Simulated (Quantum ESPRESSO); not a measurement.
# AlN, zinc blende or diamond type, strained in the (001) plane, stepped through biaxial strain in the plane, part 4 of 6

What law, if any, do the results for AlN, zinc blende or diamond type, strained in the (001) plane follow against biaxial strain in the plane?

Quantum ESPRESSO 7.5; plane-wave DFT, PBE, GBRV ultrasoft pseudopotentials.

So far. Step 2 (Relaxing cell and ions of the reference):  The last row is no step: it is a fresh SCF in the final cell with a new plane-wave basis, -0 meV from the row before. Step 3 (Relaxing cell and ions, -4 %):  The last row is no step: it is a fresh SCF in the final cell with a new plane-wave basis, -1 meV from the row before.

The structure was built from a prototype and need not be the compound's stable phase.

## (6) Relaxing cell and ions, -3 %

The input, m1.relax.in:

```
&control
  prefix = 'm1.relax'
  outdir = './out'
  pseudo_dir = './pseudo'
  nstep = 40
  forc_conv_thr = 0.001
  calculation = 'vc-relax'
/
&system
  ibrav = 0
  nat = 4
  ntyp = 2
  ecutwfc = 50
  ecutrho = 250
  occupations = 'fixed'
/
&electrons
  conv_thr = 1e-10
  mixing_beta = 0.6
  electron_maxstep = 120
/
&ions
/
&cell
  cell_dofree = 'z'
  press_conv_thr = 0.3
/
ATOMIC_SPECIES
  Al  26.9815  al_pbe_v1.uspp.F.UPF
  N   14.0070  n_pbe_v1.2.uspp.F.UPF
CELL_PARAMETERS angstrom
  3.02190033102000 0.00000000000000 0.00000000000000
  0.00000000000000 3.02190033102000 0.00000000000000
  0.00000000000000 0.00000000000000 4.40578175600000
ATOMIC_POSITIONS crystal
  Al  0.000000000000 0.000000000000 0.000000000000
  N   0.500000000000 0.000000000000 0.250000042900
  Al  0.500000000000 0.500000000000 0.500000000000
  N   0.000000000000 0.500000000000 0.749999957100
K_POINTS automatic
  8 8 6 0 0 0
```

On the command line:

```
$ OMP_NUM_THREADS=1 mpirun -n 4 pw.x -nk 4 -in m1.relax.in > m1.relax.out
```

Log:

```text
[banner, memory and clock lines left out]
Program PWSCF v.7.5 starts
[...]
Message from routine setup:
[...]
number of electrons       =        16.00
     number of Kohn-Sham states=            8
     kinetic-energy cutoff     =      50.0000  Ry
     charge density cutoff     =     250.0000  Ry
[...]
number of k points=    60
[...]
Dense  grid:    18153 G-vectors     FFT dimensions: (  30,  30,  45)
[...]
Starting wfcs are   16 randomized atomic wfcs
[...]
estimated scf accuracy    <       1.24100763 Ry
[...]
estimated scf accuracy    <       0.32902815 Ry
[...]
estimated scf accuracy    <       0.01380352 Ry
[...]
estimated scf accuracy    <       0.01277217 Ry
[...]
estimated scf accuracy    <       0.00134088 Ry
[...]
estimated scf accuracy    <       0.00012229 Ry
[...]
estimated scf accuracy    <       0.00000172 Ry
[...]
estimated scf accuracy    <       0.00002482 Ry
[...]
estimated scf accuracy    <       0.00000253 Ry
[...]
estimated scf accuracy    <       0.00000041 Ry
[...]
estimated scf accuracy    <       0.00000031 Ry
[...]
estimated scf accuracy    <       0.00000001 Ry
[...]
estimated scf accuracy    <          1.3E-09 Ry
[...]
estimated scf accuracy    <          5.8E-09 Ry
[...]
estimated scf accuracy    <          1.6E-09 Ry
[...]
estimated scf accuracy    <          6.3E-10 Ry
[...]
estimated scf accuracy    <          3.8E-10 Ry
[...]
estimated scf accuracy    <          2.8E-10 Ry
[...]
highest occupied level (ev):     7.3906
!    total energy              =     -54.08749164 Ry
     estimated scf accuracy    <          5.7E-13 Ry
[...]
one-electron contribution =      -1.23744750 Ry
     hartree contribution      =      11.17385131 Ry
     xc contribution           =     -19.90576615 Ry
     ewald contribution        =     -44.11812931 Ry
     convergence has been achieved in  19 iterations
[...]
Total force =     0.000000     Total SCF correction =     0.000000
[...]
estimated scf accuracy    <       0.00014017 Ry
[...]
estimated scf accuracy    <       0.00002577 Ry
[...]
estimated scf accuracy    <       0.00000219 Ry
[...]
estimated scf accuracy    <       0.00000033 Ry
[...]
estimated scf accuracy    <       0.00000009 Ry
[...]
estimated scf accuracy    <          1.8E-09 Ry
[...]
estimated scf accuracy    <          5.6E-10 Ry
[...]
estimated scf accuracy    <          3.8E-10 Ry
[...]
highest occupied level (ev):     7.2428
!    total energy              =     -54.08984268 Ry
     estimated scf accuracy    <          7.2E-12 Ry
[...]
one-electron contribution =      -1.59934009 Ry
     hartree contribution      =      11.23668221 Ry
     xc contribution           =     -19.85645914 Ry
     ewald contribution        =     -43.87072566 Ry
     convergence has been achieved in   9 iterations
[...]
Total force =     0.000001     Total SCF correction =     0.000000
[...]
estimated scf accuracy    <       0.00006498 Ry
[...]
estimated scf accuracy    <       0.00001294 Ry
[...]
estimated scf accuracy    <       0.00000108 Ry
[...]
estimated scf accuracy    <       0.00000017 Ry
[...]
estimated scf accuracy    <       0.00000003 Ry
[...]
estimated scf accuracy    <          1.4E-09 Ry
[...]
estimated scf accuracy    <          3.7E-10 Ry
[...]
estimated scf accuracy    <          2.5E-10 Ry
[...]
estimated scf accuracy    <          3.3E-11 Ry
[...]
highest occupied level (ev):     7.1479
!    total energy              =     -54.09030734 Ry
     estimated scf accuracy    <          6.5E-13 Ry
[...]
one-electron contribution =      -1.83597517 Ry
     hartree contribution      =      11.27756672 Ry
     xc contribution           =     -19.82347404 Ry
     ewald contribution        =     -43.70842485 Ry
     convergence has been achieved in  10 iterations
[...]
Total force =     0.000001     Total SCF correction =     0.000000
[...]
estimated scf accuracy    <       0.00000002 Ry
[...]
estimated scf accuracy    <          3.3E-09 Ry
[...]
estimated scf accuracy    <          2.8E-10 Ry
[...]
estimated scf accuracy    <          4.1E-11 Ry
[...]
estimated scf accuracy    <          1.1E-11 Ry
[...]
highest occupied level (ev):     7.1463
!    total energy              =     -54.09030747 Ry
     estimated scf accuracy    <          3.2E-13 Ry
[...]
one-electron contribution =      -1.83987132 Ry
     hartree contribution      =      11.27824470 Ry
     xc contribution           =     -19.82292832 Ry
     ewald contribution        =     -43.70575252 Ry
     convergence has been achieved in   6 iterations
[...]
Total force =     0.000000     Total SCF correction =     0.000000
[...]
number of electrons       =        16.00
     number of Kohn-Sham states=            8
     kinetic-energy cutoff     =      50.0000  Ry
     charge density cutoff     =     250.0000  Ry
[...]
number of k points=    60
[...]
Dense  grid:    18683 G-vectors     FFT dimensions: (  30,  30,  45)
[...]
Starting wfcs are   16 randomized atomic wfcs
[...]
estimated scf accuracy    <       1.20430705 Ry
[...]
estimated scf accuracy    <       0.32723654 Ry
[...]
estimated scf accuracy    <       0.01369651 Ry
[...]
estimated scf accuracy    <       0.01269658 Ry
[...]
estimated scf accuracy    <       0.00128793 Ry
[...]
estimated scf accuracy    <       0.00036935 Ry
[...]
estimated scf accuracy    <       0.00000155 Ry
[...]
estimated scf accuracy    <       0.00002231 Ry
[...]
estimated scf accuracy    <       0.00000092 Ry
[...]
estimated scf accuracy    <       0.00000007 Ry
[...]
estimated scf accuracy    <       0.00000014 Ry
[...]
estimated scf accuracy    <       0.00000002 Ry
[...]
estimated scf accuracy    <          1.5E-09 Ry
[...]
estimated scf accuracy    <          3.1E-09 Ry
[...]
estimated scf accuracy    <          2.9E-10 Ry
[...]
estimated scf accuracy    <          3.0E-11 Ry
[...]
highest occupied level (ev):     7.1463
!    total energy              =     -54.09037100 Ry
     estimated scf accuracy    <          7.9E-13 Ry
[...]
one-electron contribution =      -1.84000812 Ry
     hartree contribution      =      11.27833540 Ry
     xc contribution           =     -19.82294576 Ry
     ewald contribution        =     -43.70575252 Ry
     convergence has been achieved in  17 iterations
[...]
Total force =     0.000000     Total SCF correction =     0.000000
[...]
```

It took 32 s on 4 MPI ranks of Intel Xeon at 2.70GHz, shared host; peak memory 0.27 GiB.

The steps of the relaxation:

| step | energy less that of the first step (eV) | largest force (eV/Å) | volume (Å³) |
| --- | --- | --- | --- |
| 1 | 0.0000 | 0.0000 | 40.23 |
| 2 | -0.0320 | 0.0000 | 40.94 |
| 3 | -0.0383 | 0.0000 | 41.42 |
| 4 | -0.0383 | 0.0000 | 41.43 |
| 5 | -0.0392 | 0.0000 | 41.43 |

| conventional cell, symmetrised | before | after | change |
| --- | --- | --- | --- |
| a (Å) | 3.022 | 3.022 | -0.0 % |
| b (Å) | 3.022 | 3.022 | -0.0 % |
| c (Å) | 4.406 | 4.536 | +3.0 % |
| volume (Å³/atom) | 10.06 | 10.36 | +3.0 % |

 The last row is no step: it is a fresh SCF in the final cell with a new plane-wave basis, -1 meV from the row before.

Numbers from this step:

| Quantity | Value |
| --- | --- |
| free energy | -735.9370 eV |
| valence top, on the run's zero | 7.146 eV |

## (7) Self-consistent run, -3 %

The input, m1.scf.in:

```
&control
  prefix = 'm1.scf'
  outdir = './out'
  pseudo_dir = './pseudo'
  calculation = 'scf'
  tprnfor = .true.
/
&system
  ibrav = 0
  nat = 4
  ntyp = 2
  ecutwfc = 40
  ecutrho = 200
  occupations = 'fixed'
  nbnd = 12
/
&electrons
  conv_thr = 1e-09
  mixing_beta = 0.6
  electron_maxstep = 120
/
ATOMIC_SPECIES
  Al  26.9815  al_pbe_v1.uspp.F.UPF
  N   14.0070  n_pbe_v1.2.uspp.F.UPF
CELL_PARAMETERS angstrom
  3.02190033100000 0.00000000000000 0.00000000000000
  0.00000000000000 3.02190033100000 0.00000000000000
  0.00000000000000 0.00000000000000 4.53648576800000
ATOMIC_POSITIONS crystal
  Al  0.000000000000 0.000000000000 0.000000000000
  N   0.500000000000 0.000000000000 0.249999929700
  Al  0.500000000000 0.500000000000 0.500000000000
  N   0.000000000000 0.500000000000 0.750000070300
K_POINTS automatic
  8 8 6 0 0 0
```

On the command line:

```
$ OMP_NUM_THREADS=1 mpirun -n 4 pw.x -nk 4 -in m1.scf.in > m1.scf.out
```

Log:

```text
[banner, memory and clock lines left out]
Program PWSCF v.7.5 starts
[...]
Message from routine setup:
[...]
number of electrons       =        16.00
     number of Kohn-Sham states=           12
     kinetic-energy cutoff     =      40.0000  Ry
     charge density cutoff     =     200.0000  Ry
[...]
number of k points=    60
[...]
Dense  grid:    13371 G-vectors     FFT dimensions: (  25,  25,  40)
[...]
Starting wfcs are   16 randomized atomic wfcs
[...]
estimated scf accuracy    <       1.21448387 Ry
[...]
estimated scf accuracy    <       0.41587328 Ry
[...]
estimated scf accuracy    <       0.00769122 Ry
[...]
estimated scf accuracy    <       0.00489541 Ry
[...]
estimated scf accuracy    <       0.00036312 Ry
[...]
estimated scf accuracy    <       0.00007031 Ry
[...]
estimated scf accuracy    <       0.00001587 Ry
[...]
estimated scf accuracy    <       0.00000442 Ry
[...]
estimated scf accuracy    <       0.00000009 Ry
[...]
estimated scf accuracy    <       0.00000005 Ry
[...]
estimated scf accuracy    <          2.9E-09 Ry
[...]
estimated scf accuracy    <       0.00000001 Ry
[...]
estimated scf accuracy    <          3.6E-09 Ry
[...]
highest occupied, lowest unoccupied level (ev):     7.1465   10.2728
!    total energy              =     -54.09003817 Ry
     estimated scf accuracy    <          1.2E-10 Ry
[...]
one-electron contribution =      -1.83934160 Ry
     hartree contribution      =      11.27791296 Ry
     xc contribution           =     -19.82285700 Ry
     ewald contribution        =     -43.70575253 Ry
     convergence has been achieved in  14 iterations
[...]
Total force =     0.000014     Total SCF correction =     0.000000
[...]
```

Wall time 8.4 s (4 MPI ranks); peak memory 0.24 GiB; 32 s of CPU time.

Numbers from this step:

| Item | Value |
| --- | --- |
| free energy | -735.9325 eV |
| valence top, on the run's zero | 7.147 eV |
| conduction bottom, on the run's zero | 10.27 eV |
| gap by band count | 3.126 eV |

## (8) Complex bands with pwcond.x, -3 %

The input, m1.cbs.in:

```
&inputcond
  outdir = './out'
  prefixl = 'm1.scf'
  band_file = 'm1.cbs'
  ikind = 0
  ewind = 4.0
  epsproj = 1e-05
  nz1 = 7
  energy0 = 6.0
  denergy = -0.15
/
3
  0.00000000 0.00000000 1.00000000
  0.50000000 0.00000000 1.00000000
  0.50000000 0.50000000 1.00000000
48
```

On the command line:

```
$ OMP_NUM_THREADS=1 mpirun -n 4 pwcond.x -in m1.cbs.in > m1.cbs.out
```

Log:

```text
[banner, memory and clock lines left out]
Program PWCOND v.7.5 starts
[citation notice left out]

[...]
./out/m1.scf.save/

     IMPORTANT: XC functional enforced from input :
     Exchange-correlation= PBE
                           (   1   4   3   4   0   0   0)
     Any further DFT definition will be discarded
     Please, verify this is what you really want

     Reading collected, re-writing distributed wavefunctions

===== INPUT FILE containing the left lead =====

     GEOMETRY:

     lattice parameter (alat)  =       5.7106  a.u.
[...]
Left moving states:
   k1(2pi/a)   k2(2pi/a)   E-Ef (eV)
  -0.3762052   0.0000000   5.8500000
   0.4682474  -0.0000000   5.8500000
[... further energies and points left out ...]
---  E-Ef =   -0.9000000  k =    0.5000000   0.5000000
---  ie =         47  ik =          3
 Nchannels of the left tip =            0
 Right moving states:
   k1(2pi/a)   k2(2pi/a)   E-Ef (eV)
 Left moving states:
   k1(2pi/a)   k2(2pi/a)   E-Ef (eV)

---  E-Ef =   -1.0500000  k =    0.5000000   0.5000000
---  ie =         48  ik =          3
 Nchannels of the left tip =            0
 Right moving states:
   k1(2pi/a)   k2(2pi/a)   E-Ef (eV)
 Left moving states:
   k1(2pi/a)   k2(2pi/a)   E-Ef (eV)

[...]
```

Wall time 80 s (4 MPI ranks); peak memory 0.23 GiB; 5.3 min of CPU time.

K across = (0, 0) in the cell's reciprocal vectors; values within 0.0025 1/Å of each other count once, columns are sorted by size at each energy, a dash where no further value was kept. Im kz of the slowest decaying states against energy, zero at the highest filled level of the SCF mesh:

| energy (eV) | decay 1 (Å⁻¹) | decay 2 (Å⁻¹) | decay 3 (Å⁻¹) |
| --- | --- | --- | --- |
| -1.05 | 0.8 | 1.63 | 2.31 |
| -0.75 | 0.772 | 1.61 | 2.29 |
| -0.45 | 0.744 | 1.58 | 2.28 |
| 0.00 | 0.072 | 0.151 | 0.7 |
| 0.30 | 0.205 | 0.337 | 0.67 |
| 0.60 | 0.239 | 0.453 | 0.638 |
| 0.90 | 0.263 | 0.532 | 0.604 |
| 1.35 | 0.283 | 0.549 | 0.617 |
| 1.65 | 0.289 | 0.51 | 0.659 |
| 1.95 | 0.29 | 0.466 | 0.694 |
| 2.25 | 0.286 | 0.418 | 0.722 |
| 2.70 | 0.269 | 0.33 | 0.756 |
| 3.00 | 0.249 | 0.254 | 0.774 |
| 3.30 | 0.138 | 0.222 | 0.788 |
| 3.60 | 0.182 | 0.8 | 1.23 |
| 4.05 | 0.054 | 0.814 | 1.18 |
| 4.35 | 0.82 | 1.15 | 1.97 |
| 4.65 | 0.824 | 1.11 | 1.95 |
| 4.95 | 0.827 | 1.08 | 1.93 |
| 5.40 | 0.828 | 1.02 | 1.89 |
| 5.70 | 0.826 | 0.979 | 1.86 |
| 6.00 | 0.072 | 0.823 | 0.937 |

(Part 4 of 6 ends here.)

[Logs are printed without paths, hosts, clocks, repeated set-up lines and the standing remarks that a program may print on its own settings, such as how far it seeks lower states.]

[Hosts, paths, dates, database ids (printed as entryN), source tags and the programs' standing remarks are cut or masked in the printed files.]

[Maps of the electrostatic potential energy from the unnamed code leave out the sawtooth potential of an applied field or a dipole correction, so their vacuum need not be flat; planar profiles and work functions include it.]
